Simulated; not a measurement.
# Br on Au(110), hollow start, 2x2 cell: work function, bands and core levels

What would XPS and UPS show for Br on Au(110), hollow start, 2x2 cell? Spin–orbit coupling is left out of the bands throughout.

Program: an electronic-structure code. Level of theory: DFT, PBE, plane-wave PAW, scalar-relativistic; PAW set soft_1, in the first sound run; inputs show where later runs differ. Results are calculated unless marked as measured.

**1. The structure**

The cell holds 5 atoms: 5 Au. Its edges and angles: a = 4.160 Å, b = 2.942 Å, c = 20.883 Å, α = 90.0°, β = 90.0°, γ = 90.0°. It derives from Au. Vacuum lies along c.

**2. The clean face**

The clean face is the reference for what the added atoms change.

Input file input.yaml:

```yaml
crystal:
  lattice:
    - [4.16, 0.0, 0.0]
    - [0.0, 2.9415642097, 0.0]
    - [0.0, 0.0, 20.8831284195]
  atoms:
    - { symbol: Au, position: [0.0, 0.0, 0.640858407] }
    - { symbol: Au, position: [0.5, 0.5, 0.570429204] }
    - { symbol: Au, position: [0.0, 0.0, 0.5] }
    - { symbol: Au, position: [0.5, 0.5, 0.429570796] }
    - { symbol: Au, position: [0.0, 0.0, 0.359141593] }
kpoints:
  mp_grid: { grid: [10, 14, 1] }
scf:
  occupations: { method: fermi_dirac, width: 0.05 }
  n_extra_bands: 12
hamiltonian:
  xc: pbe
  pseudopotentials: { kind: paw, paw: { folder: soft_1 } }
output:
  forces: true
  write_potential: true
  volumetric_format: []
  dos:
    projected: true
    de: 0.05
    e_range: [-30, 12]
    method: { smearing: { sigma: 0.1, scheme: gaussian } }
efield:
  axis: 3
  dipole_correction: true
relax:
  f_tol: 0.03
  max_steps: 50
  constraints: [{ sites: [2, 3, 4] }]
```

Command:

```sh
$ dft run input.yaml --threads 8 --pin off --max-ram 40960MiB --backend cuda --events-out ev --progress --plain --runs-dir out
```

Numbers of over 12 decimals in the logs are rounded to 6 here.

The program printed:

```text
The last accepted step is kept in <dir> (removed where the run ends without a failure and the disk answers)
scf.n_extra_bands = 12 over 48 filled bands (N_el = 95.0): the run solves 60 bands
Engine: dft, aarch64-unknown-linux-gnu
Pseudopotentials: kind: paw
Pseudopotential: Au, paw, valence charge 19, recommended cutoff 420 eV (normal), soft_1/Au.paw
Functional definition: PBE
  parameter kappa = 0.804
  parameter beta = 0.066725
  exchange = pbe_x(kappa = kappa, mu = beta*pi^2/3)
  correlation = pbe_c(beta = beta)
[...]
Crystal: 5 atoms, lattice volume = 255.545 Å³
Basis set: ecut = 420 eV, 4953 PW (Γ), exchange–correlation on 60×40×288 points (8 copies of the dense FFT grid, shifted against one another)
Bands: 60, of which v1, the nominal top of the filled ones, is band 48 counted from 1 (47 counted from 0)
Symmetry: 4 space group operations
k-points: 48 of 140
Non-local potential: Au, projectors of the file, l = 0: 3, l = 1: 2, l = 2: 2, l = 3: 1
PAW form: soft (Blöchl's): semilocal exchange-correlation on the pseudo side does not see the compensation charge
PAW one-centre angular grid: Au, 590 points (default); XC on 64 Gauss nodes
Initial density: superposition of atomic densities (neutral atoms: chi_scale 0, normalization atom)
Initial wavefunctions: pseudopotential atomic-orbital guess
[...]
Functional: x = pbe(κ = 0.804, μ = 0.219515), c = pbe(β = 0.066725)
SCF iter   1: F=—  HF=-65755.678516 eV  |F-HF|=—  |Δ(HF+E_count)|=         —  Δρ=3.58e-2  dr2=4.11e0  ethr=3.10e-3  p=0.000 e·Å  D=5.12e-14 V/Å  ΔV_dip=-0.00 eV  dr2_dipole=4.06e-9  V_vac-E_F(+/−)=4.36/4.36 eV  ⟨swp⟩=8.7  Hψ=12833  notcnv=0  defer=19
efield: sawtooth ramp at fractional position 0.9500 (placed from the atoms, in the widest stretch of the axis that holds none; the zero of the levels goes with the place), width 0.1000; the density the first Hamiltonian is built on has a dipole p = 0.000 e·Å; the dipole correction subtracts the counter field D = 5.12e-14 V/Å, which shifts the + side's vacuum level by -0.00 eV against the − side's; the planar-averaged density in the ramp window peaks in size at 4.8e-6 e/Å³
preconditioner: auto → LDOS  [metal: Δε(μ)=0.100 eV  Ē_g=8.682 eV  σ=0.050 eV  W_gap=0.44  n_scr=46 (ndim 8)  ℏωp=17.2 eV  f_vac=0.585  D(μ)=1.58/eV (n_scr^D=6)  β→1.0]
SCF iter   2: F=—  HF=-65755.862311 eV  |F-HF|=—  |Δ(HF+E_count)|=   1.84e-1  Δρ=3.86e-2  dr2=3.93e0  ethr=3.10e-3  p=-0.000 e·Å  D=-1.31e-5 V/Å  ΔV_dip=0.00 eV  dr2_dipole=1.95e-8  V_vac-E_F(+/−)=5.15/5.15 eV  ⟨swp⟩=3.1  Hψ=7331  notcnv=0  defer=48
[...]
SCF iter   7: F=-65754.583657 eV  HF=-65754.583656 eV  |F-HF|=5.48e-7  |Δ(HF+E_count)|=   1.83e-5  Δρ=2.32e-5  dr2=1.14e-6  ethr=2.37e-8  p=-0.000 e·Å  D=-6.62e-8 V/Å  ΔV_dip=0.00 eV  dr2_dipole=1.89e-13  V_vac-E_F(+/−)=5.01/5.01 eV  ⟨swp⟩=17.9  Hψ=27612  notcnv=0
SCF 1 converged in 7 iterations: F = -65754.583657 eV  dr2 = 1.14e-6
  greatest PAW one-centre occupation: 1.000 electrons in one spin orbital (limit 2), on the Au atom at site 1 (counted from 0), in its partial waves of l = 0
relax step   1: F+E_penalty+E_count = -65754.58365667 eV  Δ(F+E_penalty+E_count) = +0.000e0 eV  max|allowed force component| = 4.733e-1 eV/Å  Δτ_max = 0.0000 Å  (7 SCF iters, dr2 threshold 2.25e-5 eV, accepted)
[...]
iter 1 solved again at ethr=4.44e-5 eV; its pass at ethr=3.10e-3 eV (dr2=4.22e-2 eV) is discarded
SCF iter   1: F=—  HF=-65754.627781 eV  |F-HF|=—  |Δ(HF+E_count)|=         —  Δρ=3.25e-3  dr2=3.93e-2  ethr=4.44e-5  p=0.000 e·Å  D=1.03e-6 V/Å  ΔV_dip=-0.00 eV  dr2_dipole=4.57e-3  V_vac-E_F(+/−)=4.99/4.99 eV  ⟨swp⟩=2.0  Hψ=11659  notcnv=0  defer=232
efield: sawtooth ramp at fractional position 0.9500 (handed on by an earlier solve), width 0.1000; the density the first Hamiltonian is built on has a dipole p = 0.000 e·Å; the dipole correction subtracts the counter field D = 1.03e-6 V/Å, which shifts the + side's vacuum level by -0.00 eV against the − side's; the planar-averaged density in the ramp window peaks in size at 3.3e-6 e/Å³
preconditioner: auto → LDOS  [metal: Δε(μ)=0.024 eV  Ē_g=9.204 eV  σ=0.050 eV  W_gap=0.12  n_scr=46 (ndim 8)  ℏωp=17.2 eV  f_vac=0.585  D(μ)=1.61/eV (n_scr^D=6)  β→1.0]
[...]
SCF 2 converged in 5 iterations: F = -65754.623803 eV  dr2 = 2.45e-6
[...]
relax step   2: F+E_penalty+E_count = -65754.62380303 eV  Δ(F+E_penalty+E_count) = -4.015e-2 eV  max|allowed force component| = 1.107e-1 eV/Å  Δτ_max = 0.1101 Å  (5 SCF iters, dr2 threshold 1.40e-5 eV, accepted)
[...]
SCF 3 converged in 6 iterations: F = -65754.624977 eV  dr2 = 3.35e-8
relax step   3: F+E_penalty+E_count = -65754.62497690 eV  Δ(F+E_penalty+E_count) = -1.174e-3 eV  max|allowed force component| = 3.386e-2 eV/Å  Δτ_max = 0.0341 Å  (6 SCF iters, accepted)
[...]
SCF 4 converged in 5 iterations: F = -65754.625192 eV  dr2 = 2.90e-8
relax step   4: F+E_penalty+E_count = -65754.62519165 eV  Δ(F+E_penalty+E_count) = -2.147e-4 eV  max|allowed force component| = 2.934e-3 eV/Å  Δτ_max = 0.0104 Å  (5 SCF iters, accepted)
[...]
SCF converged after 5 iterations
Free energy (F): -65754.625192 eV
Harris-Foulkes:  -65754.625192 eV  (|F-HF|=5.98e-9)
Internal energy: -65754.611811 eV  (E = F + TS)
E sigma→0 (E₀):  -65754.618501 eV
Entropy (-TS):   -0.013381 eV (-2.676 meV/atom)
Fermi energy:    3.447510 eV
Dipole field:    D = 0.001093 V/Å  (p = 0.001543 e·Å, saw-weighted, corrected)
Work function:   Φ+ = 4.9766 eV   Φ− = 4.9994 eV
Levels:          The Fermi level and band energies are counted from a zero that moves with the ramp; work functions are not
--- Per-component energies (eV) ---
  E_band       = -2612.651361
  E_kinetic    = 2885.656497
  E_local      = -107930.796456  (includes V_loc(G=0)·N_el)
  E_nonlocal   = 491.576905
  E_hartree    = 52612.779926
  E_xc         = -1071.490379
  E_vxc        = -1300.176180  (∫ρ·V_xc dr)
  E_paw        = -48659.869490  (= ΣΔE_a)
  E_vpaw       = -1984.467879  (= ΣTr[D̂ρ^β])
  E_aug_tail   = 0.008198  (compensation charges beyond the density's cutoff)
  E_efield     = 0.000001  (sawtooth field / dipole correction)
  E_vefield    = -0.000539  (∫n·V_field dr)
  E_ewald      = 35917.522985
  E_smearing   = -0.013381  (= −TS)
  E_closure    = -0.000000  (closes the sum)
  Σ components = -65754.625192   (vs F -65754.625192, Δ=0.00e0)
--- Forces (eV/Å), atoms counted from 1 ---
  atom   1  Au     0.00000000     0.00000000    -0.00087449
  atom   2  Au     0.00000000     0.00000000     0.00293394
  atom   3  Au     0.00000000     0.00000000    -0.08888626
  atom   4  Au     0.00000000     0.00000000    -0.34396417
  atom   5  Au     0.00000000     0.00000000     0.43081514
  max |Σ_I F_I| component: 2.42e-5 eV/Å
--- Band table (eV; the first three rows and the last of 48) ---
  k-point 0: bands = [... 44 lower, 1.4925, 1.6441, 1.9057, 2.1914, 4.0688, 6.0144, 6.7851, 8.2466, ... 8 higher]
  k-point 1: bands = [... 44 lower, 1.4408, 1.7169, 1.8054, 2.2424, 4.1859, 6.3114, 6.8847, 8.3375, ... 8 higher]
  k-point 2: bands = [... 44 lower, 1.3585, 1.5487, 1.8659, 2.3911, 4.5147, 7.0819, 7.1571, 8.5546, ... 8 higher]
  k-point 47: bands = [... 44 lower, 1.8639, 4.0225, 4.2314, 6.3597, 6.4232, 6.4845, 6.5900, 6.7788, ... 8 higher]
--- Relaxed structure (4 steps of the walk, 4 accepted, 0 SCFs on fresh bases) ---
  F+E_penalty+E_count = -65754.62519165 eV   max|allowed force component| = 2.934e-3 eV/Å
  atoms:
    - { symbol: Au, position: [0.0, 0.0, 0.637089] }
    - { symbol: Au, position: [0.5, 0.5, 0.575445] }
    - { symbol: Au, position: [0.0, 0.0, 0.500000] }
    - { symbol: Au, position: [0.5, 0.5, 0.429571] }
    - { symbol: Au, position: [0.0, 0.0, 0.359142] }
```

Wall time 3.7 s (1 × NVIDIA GB200 with 8 threads of Arm Neoverse V2, shared host); peak memory 1.3 GiB; 6.3 s of CPU time.

The steps of the relaxation:

```tsv
step	energy less that of the first step (eV)	largest force component (eV/Å)
1	0.0000	0.4733
2	-0.0401	0.1107
3	-0.0413	0.0339
4	-0.0415	0.0029
```

The run keeps the 4 symmetry operations that it works with, so distortions that break them were not tested.

The atoms that moved most (Å):

```tsv
atom	dx	dy	dz	length
Au2	0.000	0.000	0.105	0.105
Au1	0.000	0.000	-0.079	0.079
```

Final coordinates:

```xyz
5
Lattice="4.1600 0.0000 0.0000 0.0000 2.9416 0.0000 0.0000 0.0000 20.8831" Properties=species:S:1:pos:R:3
Au    0.0000    0.0000   13.3044
Au    2.0800    1.4708   12.0171
Au    0.0000    0.0000   10.4416
Au    2.0800    1.4708    8.9708
Au    0.0000    0.0000    7.5000
```

Numbers from this step:

```yaml
free_energy: -65754.6252 eV
energy_at_zero_smearing: -65754.6185 eV
smearing_term_ts: 0.01338 eV
fermi_energy: 3.448 eV
symmetry_operations: 4
zero_of_energy: Fermi level
share_of_occupied_states_in_no_projected_shell: 0.011 of the occupied states in the window
dos_at_the_fermi_level: 1.649 states/eV/cell
work_function_upper_face: 4.976 eV
work_function_lower_face: 5.000 eV
```

The planar mean, electrostatic potential oscillates, so the rows of the table below give means over windows of 0.5 Å about each position, cut where the curve ends. Its maxima inside the range that stand out by 2 % of the span (Å: eV): 8.27: -6.19, 9.72: -6.49, 11.17: -5.07. Its minima: 7.54: -7.96, 8.99: -8.59, 10.44: -8.57, 12.62: -8.99.

From the Fermi level. Table of planar mean, electrostatic potential by z; means over each step:

```tsv
z (Å)	planar mean, electrostatic potential (eV)
0.0	4.99
0.5	4.99
1.0	5.00
1.5	5.00
2.0	5.00
2.5	5.00
3.0	5.00
3.5	5.00
4.0	5.00
4.5	4.99
5.0	4.96
5.5	4.84
6.0	4.36
6.5	2.12
7.0	-3.87
7.5	-7.63
8.0	-6.74
8.5	-7.02
9.0	-8.36
9.5	-7.04
10.0	-7.33
10.5	-8.27
11.0	-6.04
11.5	-6.28
12.0	-8.65
12.5	-8.92
13.0	-8.67
13.5	-7.15
14.0	-1.42
14.5	3.40
15.0	4.60
15.5	4.88
16.0	4.95
16.5	4.97
17.0	4.97
17.5	4.98
18.0	4.98
18.5	4.98
19.0	4.98
19.5	4.98
20.0	4.98
20.5	4.98
```

Recipe: projected DOS times atomic cross section and asymmetry factor (unpolarised light, 90° from the beam), occupied states only, Fermi edge at 300 K, a Lorentzian width of 0.1 eV growing by 0.05 eV per eV of binding energy, and a resolution of 0.1 eV. Each atom is damped by exp[−depth/(λ cos θ)], θ = 75° from the normal, λ from the universal curve. Curves are cut 10 eV under the photon energy, above any shell that the free atom's threshold puts out of reach, or at the lower edge of the window: 10.2 eV at 21.2 eV, 10.2 eV at 40.8 eV, 10.2 eV at 600 eV, 10.2 eV at 1486.7 eV and 10.2 eV at 8047.8 eV. Matrix elements of the solid and inelastic losses aren't modelled, nor non-dipole terms, which matter above 3 keV.

Share of each shell in the spectrum's area (%), by photon energy:

```tsv
shell	21.2 eV	40.8 eV	600 eV	1486.7 eV	8047.8 eV
Au 6s	0.3	0.0	1.8	1.4	4.5
Au 5d	99.5	100.0	98.2	98.6	95.4
```

At the Fermi level the DOS is 1.65 states/eV a cell.

**3. Relaxing the atoms**

System of this step: Au20Br. The cell holds 21 atoms: 1 Br and 20 Au. Cell: a = 8.320 Å, b = 5.883 Å, c = 22.633 Å, α = 90.0°, β = 90.0°, γ = 90.0°. It derives from Au. How the cell was made: adsorbate; added: Br; site: hollow; coverage 0.25 monolayer; cell: 2x2; on one face. Regions: ad, 1 atom (1 Br); L1, 4 atoms (4 Au); L2, 4 atoms (4 Au); L3, 4 atoms (4 Au); rest, 8 atoms (8 Au). Vacuum lies along c.

The cut or typed positions aren't at rest, and spectra shift with geometry, so the relaxation comes first. 12 atoms are held to stand for the bulk. A dipole correction cancels the field between unlike faces.

Input file input.yaml:

```yaml
crystal:
  lattice:
    - [8.32, 0.0, 0.0]
    - [0.0, 5.8831284195, 0.0]
    - [0.0, 0.0, 22.6331284195]
  atoms:
    - { symbol: Br, position: [0.250950375, 0.25, 0.668627339] }
    - { symbol: Au, position: [0.0, 0.0, 0.591307051] }
    - { symbol: Au, position: [0.5, 0.0, 0.591307051] }
    - { symbol: Au, position: [0.0, 0.5, 0.591307051] }
    - { symbol: Au, position: [0.5, 0.5, 0.591307051] }
    - { symbol: Au, position: [0.25, 0.25, 0.526323454] }
    - { symbol: Au, position: [0.75, 0.25, 0.526323454] }
    - { symbol: Au, position: [0.25, 0.75, 0.526323454] }
    - { symbol: Au, position: [0.75, 0.75, 0.526323454] }
    - { symbol: Au, position: [0.0, 0.0, 0.461339856] }
    - { symbol: Au, position: [0.5, 0.0, 0.461339856] }
    - { symbol: Au, position: [0.0, 0.5, 0.461339856] }
    - { symbol: Au, position: [0.5, 0.5, 0.461339856] }
    - { symbol: Au, position: [0.25, 0.25, 0.396356259] }
    - { symbol: Au, position: [0.75, 0.25, 0.396356259] }
    - { symbol: Au, position: [0.25, 0.75, 0.396356259] }
    - { symbol: Au, position: [0.75, 0.75, 0.396356259] }
    - { symbol: Au, position: [0.0, 0.0, 0.331372661] }
    - { symbol: Au, position: [0.5, 0.0, 0.331372661] }
    - { symbol: Au, position: [0.0, 0.5, 0.331372661] }
    - { symbol: Au, position: [0.5, 0.5, 0.331372661] }
kpoints:
  mp_grid: { grid: [4, 6, 1] }
scf:
  occupations: { method: fermi_dirac, width: 0.05 }
  n_extra_bands: 16
hamiltonian:
  xc: pbe
  pseudopotentials: { kind: paw, paw: { folder: soft_1 } }
output:
  forces: true
  write_potential: true
  volumetric_format: []
efield:
  axis: 3
  dipole_correction: true
relax:
  f_tol: 0.03
  max_steps: 45
  constraints: [{ sites: [9, 10, 11, 12, 13, 14, 15, 16, 17, 18, 19, 20] }]
```

The program printed:

```text
[...]
concurrent solve slots: 6 of 8 are kept, ahead of what memory takes: no pass of the eigensolver takes more rounds on 6
[...]
Crystal: 21 atoms, lattice volume = 1107.838 Å³
Basis set: ecut = 420 eV, 21583 PW (Γ), exchange–correlation on 120×80×320 points (8 copies of the dense FFT grid, shifted against one another)
Bands: 210, of which v1, the nominal top of the filled ones, is band 194 counted from 1 (193 counted from 0)
Symmetry: 2 space group operations
[...]
k-points: 12 of 24 (time reversal used)
[...]
SCF iter   1: F=—  HF=-265807.184408 eV  |F-HF|=—  |Δ(HF+E_count)|=         —  Δρ=3.54e-2  dr2=1.99e1  ethr=3.10e-3  p=-0.000 e·Å  D=-5.93e-7 V/Å  ΔV_dip=0.00 eV  dr2_dipole=3.44e-1  V_vac-E_F(+/−)=4.41/4.41 eV  ⟨swp⟩=6.2  Hψ=10196  notcnv=0  defer=8
[...]
SCF iter   2: F=—  HF=-265807.385551 eV  |F-HF|=—  |Δ(HF+E_count)|=   2.01e-1  Δρ=3.78e-2  dr2=1.64e1  ethr=3.10e-3  p=-0.190 e·Å  D=-3.10e-2 V/Å  ΔV_dip=0.70 eV  dr2_dipole=2.31e-1  V_vac-E_F(+/−)=5.78/5.07 eV  ⟨swp⟩=3.0  Hψ=6712  notcnv=0  defer=52
[...]
SCF iter   8: F=-265802.243092 eV  HF=-265802.243093 eV  |F-HF|=8.46e-7  |Δ(HF+E_count)|=   7.10e-6  Δρ=1.02e-5  dr2=2.48e-6  ethr=5.81e-9  p=-0.142 e·Å  D=-2.32e-2 V/Å  ΔV_dip=0.52 eV  dr2_dipole=2.40e-7  V_vac-E_F(+/−)=5.52/5.00 eV  ⟨swp⟩=12.1  Hψ=25944  notcnv=0
SCF 1 converged in 8 iterations: F = -265802.243092 eV  dr2 = 2.48e-6
[...]
relax step   1: F+E_penalty+E_count = -265802.24309211 eV  Δ(F+E_penalty+E_count) = +0.000e0 eV  max|allowed force component| = 6.128e-1 eV/Å  Δτ_max = 0.0000 Å  (8 SCF iters, dr2 threshold 2.25e-5 eV, accepted)
[...]
SCF 2 converged in 5 iterations: F = -265802.355259 eV  dr2 = 8.48e-6
[...]
relax step   3: F+E_penalty+E_count = -265802.36579564 eV  Δ(F+E_penalty+E_count) = -1.054e-2 eV  max|allowed force component| = 3.844e-2 eV/Å  Δτ_max = 0.0406 Å  (6 SCF iters, dr2 threshold 1.32e-6 eV, accepted)
[...]
SCF 5 converged in 5 iterations: F = -265802.366798 eV  dr2 = 1.86e-8
[...]
relax step   6: F+E_penalty+E_count = -265802.37147858 eV  Δ(F+E_penalty+E_count) = -4.681e-3 eV  max|allowed force component| = 1.011e-1 eV/Å  Δτ_max = 0.0678 Å  (6 SCF iters, accepted)
[...]
relax step   9: F+E_penalty+E_count = -265802.53472591 eV  Δ(F+E_penalty+E_count) = -6.474e-2 eV  max|allowed force component| = 2.217e-1 eV/Å  Δτ_max = 0.1955 Å  (5 SCF iters, dr2 threshold 9.74e-5 eV, accepted)
[...]
relax step  12: F+E_penalty+E_count = -265802.65242515 eV  Δ(F+E_penalty+E_count) = -3.032e-2 eV  max|allowed force component| = 1.021e-1 eV/Å  Δτ_max = 0.2000 Å  (5 SCF iters, dr2 threshold 1.26e-5 eV, accepted)
[...]
relax step  15: F+E_penalty+E_count = -265802.69779443 eV  Δ(F+E_penalty+E_count) = -8.973e-3 eV  max|allowed force component| = 8.002e-2 eV/Å  Δτ_max = 0.1951 Å  (6 SCF iters, dr2 threshold 1.31e-6 eV, accepted)
[...]
SCF 17 converged in 6 iterations: F = -265802.702824 eV  dr2 = 3.33e-7
[...]
relax step  18: F+E_penalty+E_count = -265802.70359977 eV  Δ(F+E_penalty+E_count) = -7.761e-4 eV  max|allowed force component| = 1.834e-3 eV/Å  Δτ_max = 0.0201 Å  (4 SCF iters, dr2 threshold 1.19e-6 eV, accepted)
[...]
SCF converged after 3 iterations
[...]
--- Relaxed structure (19 steps of the walk, 19 accepted, 0 SCFs on fresh bases) ---
  F+E_penalty+E_count = -265802.70360029 eV   max|allowed force component| = 1.792e-3 eV/Å
  atoms:
    - { symbol: Br, position: [0.501777, 0.25, 0.683772] }
    - { symbol: Au, position: [8.52484309216092e-5, -0.00102758, 0.586521] }
    - { symbol: Au, position: [0.500035, -0.0081184, 0.590548] }
    - { symbol: Au, position: [8.52484309216092e-5, 0.501028, 0.586521] }
    - { symbol: Au, position: [0.500035, 0.508118, 0.590548] }
    - { symbol: Au, position: [0.249660, 0.25, 0.528768] }
    - { symbol: Au, position: [0.750474, 0.25, 0.528732] }
    - { symbol: Au, position: [0.253163, 0.75, 0.529461] }
    - { symbol: Au, position: [0.747045, 0.75, 0.529424] }
    - { symbol: Au, position: [0.0, 0.0, 0.461340] }
    - { symbol: Au, position: [0.5, 0.0, 0.461340] }
    - { symbol: Au, position: [0.0, 0.5, 0.461340] }
    - { symbol: Au, position: [0.5, 0.5, 0.461340] }
    - { symbol: Au, position: [0.25, 0.25, 0.396356] }
    - { symbol: Au, position: [0.75, 0.25, 0.396356] }
    - { symbol: Au, position: [0.25, 0.75, 0.396356] }
    - { symbol: Au, position: [0.75, 0.75, 0.396356] }
    - { symbol: Au, position: [0.0, 0.0, 0.331373] }
    - { symbol: Au, position: [0.5, 0.0, 0.331373] }
    - { symbol: Au, position: [0.0, 0.5, 0.331373] }
    - { symbol: Au, position: [0.5, 0.5, 0.331373] }
```

Elapsed: 23 s, on 1 × NVIDIA GB200 with 8 threads; peak memory 1.7 GiB; 71 s of CPU time.

This run has no spin polarisation although its electron count is odd.

Relaxation path:

```tsv
step	energy less that of the first step (eV)	largest force component (eV/Å)
1	0.0000	0.6128
2	-0.1122	0.1455
3	-0.1227	0.0384
4	-0.1234	0.0185
5	-0.1237	0.0310
6	-0.1284	0.1011
7	-0.1671	0.2545
8	-0.2269	0.3121
9	-0.2916	0.2217
10	-0.3408	0.2154
11	-0.3790	0.1554
12	-0.4093	0.1021
13	-0.4306	0.0989
14	-0.4457	0.0599
15	-0.4547	0.0800
16	-0.4586	0.0493
17	-0.4597	0.0559
18	-0.4605	0.0018
19	-0.4605	0.0018
```

The run keeps the 2 symmetry operations that it works with, so distortions that break them were not tested.

The atoms that moved most (Å):

```tsv
atom	dx	dy	dz	length
Br1	2.087	0.000	0.343	2.115
Au2	0.001	-0.006	-0.108	0.108
Au4	0.001	0.006	-0.108	0.108
Au8	0.026	0.000	0.071	0.076
Au9	-0.025	0.000	0.070	0.074
Au6	-0.003	0.000	0.055	0.055
Au7	0.004	0.000	0.055	0.055
Au3	0.000	-0.048	-0.017	0.051
```

Numbers from this step:

```yaml
free_energy: -265802.7036 eV
energy_at_zero_smearing: -265802.6687 eV
smearing_term_ts: 0.06973 eV
fermi_energy: 2.877 eV
symmetry_operations: 2
work_function_upper_face: 5.457 eV
work_function_lower_face: 4.996 eV
```

The relaxation ends 22 meV an atom lower, with a largest force component of 0.0018 eV/Å on the free atoms. Between step 2 and this run (21 atoms) the value for the work function, upper face moves from 4.98 eV to 5.46 eV (+10 %).

[end of part 1 of 4]

[Logs are printed without paths, hosts, clocks, repeated set-up lines and the standing remarks that a program may print on its own settings, such as how far it seeks lower states.]

[Hosts, paths, dates, database ids (printed as entryN), source tags and the programs' standing remarks are cut or masked in the printed files.]

[Maps of the electrostatic potential energy from the program leave out the sawtooth potential of an applied field or a dipole correction, so their vacuum need not be flat; work functions include it.]
